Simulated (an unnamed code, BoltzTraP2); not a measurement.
# LuP (invented, zincblende type): band edges, effective masses and transport, part 3 of 3

How do electrons and holes move in LuP (invented, zincblende type)? Find the band edges, their curvature and the transport coefficients against doping.

unnamed code; DFT LDA, scalar-relativistic, plane waves, PAW.

So far, gap on the ground-state mesh (eV): step 2 (a first look on a coarse mesh) 1.59; step 3 (relaxing cell and atoms, k-mesh 6×6×6) 1.46; step 4 (relaxing cell and atoms, k-mesh 8×8×8, smearing width 0.02 eV) 1.45; step 7 (k-mesh 8×8×8, smearing width 0.01 eV, other band count) 1.45. Also hole density-of-states mass at 300 K (m_e): step 8 (transport from the interpolated bands) 6.68.

### Step 9. BoltzTraP2

BoltzTraP2 reads the same dense bands, as an independent check.

This step: DFT LDA, scalar-relativistic, plane waves, PAW; rigid bands, constant relaxation time (BoltzTraP2 26.3.1).

The run is started by

```bash
$ btp2 -vv -n 2 interpolate -m 10 -e -0.1 -E 0.1 boltztrap.boltztrap
$ btp2 -vv -n 2 integrate interpolation.bt2 200:900:200
```

Numbers of over 12 decimals in the logs are rounded to 6 here.

Output:

```text
[... loader messages cut ...]
INFO    │ successfully loaded a VASP calculation
INFO    │ Fermi energy: 0.304845
INFO    │ Number of independent second-order linear response tensors: 1
INFO    │ Nvalence (before BANDANA) = 30.0
INFO    │ BANDANA output
INFO    │ 12 0.182983 0.246778 True
INFO    │ 13 0.221151 0.278230 True
INFO    │ 14 0.246778 0.278230 True
INFO    │ 15 0.331458 0.421691 True
INFO    │ 16 0.395790 0.446027 True
INFO    │ Nvalence (after BANDANA chops off low and high lying bands) = 6.0
INFO    │ there are 256 irreducible k points in the input
INFO    │ 2560 irreducible k points have been requested
INFO    │ 48 unique rotations
INFO    │ 122880 total k points in the sphere
INFO    │ 2934 irreducible k points have been generated
INFO    │ the interpolation took 1.31 s
INFO    │ about to save the results to <dir>
INFO    │ saving the results took 0.177 s
INFO    │ successfully loaded a BT2 calculation
INFO    │ Fermi energy: 0.304845
INFO    │ sucessfully loaded interpolation.bt2
INFO    │ rebuilding the bands took 1.63 s
INFO    │ computing the DOS took 0.81 s
INFO    │ smoothing the DOS took 0.000961 s
INFO    │ Temperatures: [200. 400. 600. 800.]
INFO    │ Fermi level from DFT: 0.304845
INFO    │ Refined Fermi level: 0.304829
INFO    │ Intrinsic chemical potential for each T: [0.30482873 0.30482873 0.30482873 0.30482873]
INFO    │ Chemical potentials: [0.20625252 0.20656898 0.20688544 0.20720189 0.20751835 0.2078348
INFO    │  ...
INFO    │ computing the FD moments took 0.337 s
INFO    │ trace output file: interpolation.trace
INFO    │ conductivity/seebeck output file: interpolation.condtens
INFO    │ Hall coefficient output file: interpolation.halltens
INFO    │ JSON output file: interpolation.btj
```

Wall time 8.4 s (2 threads of Arm Neoverse V1, shared host); peak memory 0.72 GiB.

Resolved: 1.6 or more steps of the interpolation mesh to the thermal or Fermi wavevector, and some 400 points in the thermal shell; interpolated between the rows of .condtens and .halltens to the stated doping; x, y and z agree. Transport, by row, the first 40 of 48 rows:

| T (K) | doping (cm^-3, + holes) | mu - E_VBM (eV) | S x (uV/K) | sigma/tau x (1/(Ω m s)) | kappa_e/tau x (W/(m K s)) | R_H xyz, B along z (cm³/C) | resolved by the mesh |
| --- | --- | --- | --- | --- | --- | --- | --- |
| 200 | -1.00e21 | 1.543 | -77.8 | 2.11e19 | 9.87e13 | -0.00485 | yes |
| 200 | -3.00e20 | 1.482 | -150.8 | 5.56e18 | 2.32e13 | -0.0179 | yes |
| 200 | -1.00e20 | 1.451 | -236 | 1.74e18 | 6.98e12 | -0.0558 | yes |
| 200 | -3.00e19 | 1.426 | -336 | 5.09e17 | 2.01e12 | -0.188 | yes |
| 200 | -1.00e19 | 1.406 | -429.6 | 1.69e17 | 6.62e11 | -0.565 | yes |
| 200 | -1.00e18 | 1.366 | -627.4 | 1.68e16 | 6.56e10 | -5.65 | yes |
| 200 | 1.00e18 | 0.0926 | 679.5 | 1.47e16 | 5.67e10 | 9.51 | yes |
| 200 | 1.00e19 | 0.0527 | 481.7 | 1.47e17 | 5.69e11 | 0.95 | yes |
| 200 | 3.00e19 | 0.0333 | 388.3 | 4.39e17 | 1.71e12 | 0.317 | yes |
| 200 | 1.00e20 | 0.0107 | 288.5 | 1.45e18 | 5.68e12 | 0.095 | yes |
| 200 | 3.00e20 | -0.0131 | 203.1 | 4.26e18 | 1.70e13 | 0.0317 | yes |
| 200 | 1.00e21 | -0.0483 | 123.4 | 1.33e19 | 5.62e13 | 0.00964 | yes |
| 400 | -1.00e21 | 1.534 | -136.7 | 2.20e19 | 1.84e14 | -0.00464 | yes |
| 400 | -3.00e20 | 1.462 | -227.5 | 6.09e18 | 4.91e13 | -0.0166 | yes |
| 400 | -1.00e20 | 1.415 | -318.6 | 1.97e18 | 1.56e13 | -0.051 | yes |
| 400 | -3.00e19 | 1.37 | -421.2 | 5.84e17 | 4.59e12 | -0.171 | yes |
| 400 | -1.00e19 | 1.331 | -515.5 | 1.94e17 | 1.52e12 | -0.515 | yes |
| 400 | -1.00e18 | 1.251 | -713.7 | 1.94e16 | 1.51e11 | -5.16 | yes |
| 400 | 1.00e18 | 0.2266 | 781.4 | 1.27e16 | 8.72e10 | 9.86 | yes |
| 400 | 1.00e19 | 0.1471 | 583.2 | 1.27e17 | 8.76e11 | 0.986 | yes |
| 400 | 3.00e19 | 0.1089 | 488.9 | 3.80e17 | 2.63e12 | 0.329 | yes |
| 400 | 1.00e20 | 0.0664 | 386.2 | 1.26e18 | 8.74e12 | 0.0987 | yes |
| 400 | 3.00e20 | 0.0257 | 294.5 | 3.74e18 | 2.60e13 | 0.033 | yes |
| 400 | 1.00e21 | -0.025 | 199.6 | 1.20e19 | 8.47e13 | 0.00996 | yes |
| 600 | -1.00e21 | 1.519 | -174.3 | 2.27e19 | 2.56e14 | -0.00444 | yes |
| 600 | -3.00e20 | 1.431 | -272.5 | 6.48e18 | 7.21e13 | -0.0156 | yes |
| 600 | -1.00e20 | 1.366 | -365.5 | 2.12e18 | 2.35e13 | -0.0474 | yes |
| 600 | -3.00e19 | 1.301 | -468.7 | 6.33e17 | 6.98e12 | -0.159 | yes |
| 600 | -1.00e19 | 1.244 | -563.2 | 2.10e17 | 2.32e12 | -0.478 | yes |
| 600 | -1.00e18 | 1.124 | -761.5 | 2.10e16 | 2.30e11 | -4.78 | yes |
| 600 | 1.00e18 | 0.3758 | 831.8 | 1.14e16 | 1.02e11 | 10.3 | yes |
| 600 | 1.00e19 | 0.2567 | 633.6 | 1.14e17 | 1.03e12 | 1.03 | yes |
| 600 | 3.00e19 | 0.1996 | 539 | 3.42e17 | 3.09e12 | 0.342 | yes |
| 600 | 1.00e20 | 0.1366 | 435.7 | 1.14e18 | 1.03e13 | 0.103 | yes |
| 600 | 3.00e20 | 0.0777 | 342.2 | 3.38e18 | 3.07e13 | 0.0343 | yes |
| 600 | 1.00e21 | 0.008 | 242.2 | 1.10e19 | 1.01e14 | 0.0104 | yes |
| 800 | -1.00e21 | 1.499 | -199.7 | 2.32e19 | 3.20e14 | -0.00426 | yes |
| 800 | -3.00e20 | 1.392 | -301.1 | 6.74e18 | 9.19e13 | -0.0148 | yes |
| 800 | -1.00e20 | 1.31 | -395 | 2.22e18 | 3.02e13 | -0.0448 | yes |
| 800 | -3.00e19 | 1.224 | -498.5 | 6.64e17 | 9.01e12 | -0.15 | yes |

Where its mesh resolves the carriers it lies within 1 µV/K of the own sums, in the mean over directions.

### Step 10. What came out

| Quantity | Value |
| --- | --- |
| gap | 1.448 eV, direct |
| valence-band maximum | X |
| conduction-band minimum | X |
| electron masses (mₑ) | 2.44, 2.44, 2.49 |
| electron valleys | 3 |
| hole valleys | 3 |
| hole masses along [100], from the top branch down (mₑ) | 1.34, 1.34 |
| hole masses along [111], from the top branch down (mₑ) | 2.19, 0.496 |
| Seebeck coefficient at 300 K, n-type 1e19 cm⁻³ (x, y, z) | -480, -480, -480 µV/K |
| Seebeck coefficient at 300 K, p-type 1e19 cm⁻³ (x, y, z) | 543, 543, 543 µV/K |

**Reading.** LuP (invented, zincblende type) has a direct gap of 1.45 eV at this level, from X to X, with conductivity masses of 2.5 mₑ (from the curvature) for electrons and 2.1 mₑ (thermal average) for holes. The thermal electron mass at 300 K is 1.5 mₑ, far from the curvature value, so the band is not a simple parabola over kT or further valleys take part. The conduction valley is nearly isotropic. The valence top is 2-fold degenerate, so holes have several branches whose masses depend on direction. At 1e20 cm⁻³ and 300 K the power factor over τ is about equal for electrons and holes. At low doping and high temperature, carriers excited across this gap cut the Seebeck coefficient and raise the Lorenz number. BoltzTraP2 and the finer own interpolation differ by 0 µV/K in the median over 12 shared points, 0 at most. Between 1e17 and 1e18 cm⁻³ the Seebeck coefficient of holes falls by 198 µV/K, the (k/e) ln 10 = 198 µV/K a decade of a non-degenerate gas. Semilocal functionals usually give gaps that are too small, and light masses that are too light along with them. Spin–orbit coupling is left out, which can shift and split bands of the heavier elements. The structure was built on a prototype and is not known to exist; its stability against other structures was not tested.

[Launcher and loader lines and one remark on files are left out of these logs.]

[Logs are printed without paths, hosts, clocks, repeated set-up lines and the standing remarks that a program may print on its own settings, such as how far it seeks lower states.]

[Hosts, paths, dates, database ids (printed as entryN), source tags and the programs' standing remarks are cut or masked in the printed files.]
